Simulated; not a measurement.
```xyz
5
Lattice="3.252 0.000 0.000 -1.626 2.816 0.000 0.000 0.000 22.681" Properties=species:S:1:pos:R:3 subject="Nb2NF2 MXene monolayer in a perpendicular field" method="plane-wave DFT, PBE-D3(BJ), built-in PAW (set soft_1); PAW set soft_1 (and 1 further level or step)" program="unnamed code" settings_of_one_run="cutoff 420 eV, 18×18×1 k-mesh, smearing width 0.02585 eV, 1 layers, stack Nb2NF2 MXene monolayer, PAW set soft 1" cost="4 runs, 4.3 min in all on 2 threads of Arm Neoverse V1, shared host (the runs of this entry)" notes="The program’s warnings: xc potential rough in thin density. The first relaxation ran with spin and lost its moment, and the later runs have none; other magnetic states were not tried. Spin-orbit coupling is left out. The MXene’s terminations sit over the metal atoms of its far layer; the site over carbon or nitrogen, which some compounds prefer, was not run." gap_without_field="none" work_function_upper_face="3.91 eV" equivalent_conductor_thickness_atoms_held="5.05 Å"
F     0.000    1.877    9.000
Nb    1.626    0.939   10.323
N     0.000    0.000   11.340
Nb    0.000    1.877   12.358
F     1.626    0.939   13.681
```

```xyz
3
Lattice="3.489 0.000 0.000 -1.745 3.022 0.000 0.000 0.000 21.380" Properties=species:S:1:pos:R:3 subject="2H-NbSTe monolayer in a perpendicular field" method="plane-wave DFT, PBE-D3(BJ), built-in PAW (set soft_1); PAW set soft_1 (and 1 further level or step)" program="unnamed code" settings_of_one_run="cutoff 420 eV, 18×18×1 k-mesh, smearing width 0.02585 eV, collinear spin, 1 layers, stack 2H-NbSTe monolayer, PAW set soft 1, starting moments 0.02 0.27 0.04 μB" cost="4 runs, 4.7 min in all on 2 threads of Arm Neoverse V1, shared host (the runs of this entry)" notes="The run is spin-polarised, with a total moment of 0.65 μB a cell (absolute 0.67). The program’s warnings: xc potential rough in thin density. There is no gap over 0.03 eV, with or without the field. For an open d or f shell that can be the fault of a semilocal functional without a Hubbard term. Spin-orbit coupling is left out, which matters for the bands of elements this heavy." gap_without_field="none" work_function_upper_face="5.48 eV" step_between_the_vacuum_levels="0.632 eV" equivalent_conductor_thickness_atoms_held="5.66 Å"
Te    0.000    2.014    9.000
Nb    0.000    0.000   10.969
S     0.000    2.014   12.380
```

```xyz
7
Lattice="2.926 0.000 0.000 -1.463 2.534 0.000 0.000 0.000 25.445" Properties=species:S:1:pos:R:3 subject="Mo2C(OH)2 MXene monolayer in a perpendicular field" method="plane-wave DFT, PBE-D3(BJ), built-in PAW (set soft_1); PAW set soft_1 (and 1 further level or step)" program="unnamed code" settings_of_one_run="cutoff 420 eV, 18×18×1 k-mesh, smearing width 0.02585 eV, 1 layers, stack Mo2C(OH)2 MXene monolayer, PAW set soft 1" cost="4 runs, 3 min in all on 2 threads of Arm Neoverse V1, shared host (the runs of this entry)" notes="This run has no spin polarisation, although Mo can carry a moment. The program’s warnings: vacuum below Fermi and xc potential rough in thin density. The main runs have no spin polarisation; a magnetic state could lie lower and would change these results. Spin-orbit coupling is left out, which matters for the bands of elements this heavy. The MXene’s terminations sit over the metal atoms of its far layer; the site over carbon or nitrogen, which some compounds prefer, was not run." gap_without_field="none" work_function_upper_face="2.16 eV" equivalent_conductor_thickness_atoms_held="12.8 Å"
H     0.000    1.689    9.000
O     0.000    1.689    9.979
Mo    1.463    0.845   11.428
C     0.000    0.000   12.722
Mo    0.000    1.689   14.017
O     1.463    0.845   15.465
H     1.463    0.845   16.445
```

[Logs are printed without paths, hosts, clocks, repeated set-up lines and the standing remarks that a program may print on its own settings, such as how far it seeks lower states.]

[Hosts, paths, dates, database ids (printed as entryN), source tags and the programs' standing remarks are cut or masked in the printed files.]

[Maps of the electrostatic potential energy from the program leave out the sawtooth potential of an applied field or a dipole correction, so their vacuum need not be flat; planar profiles and work functions include it.]
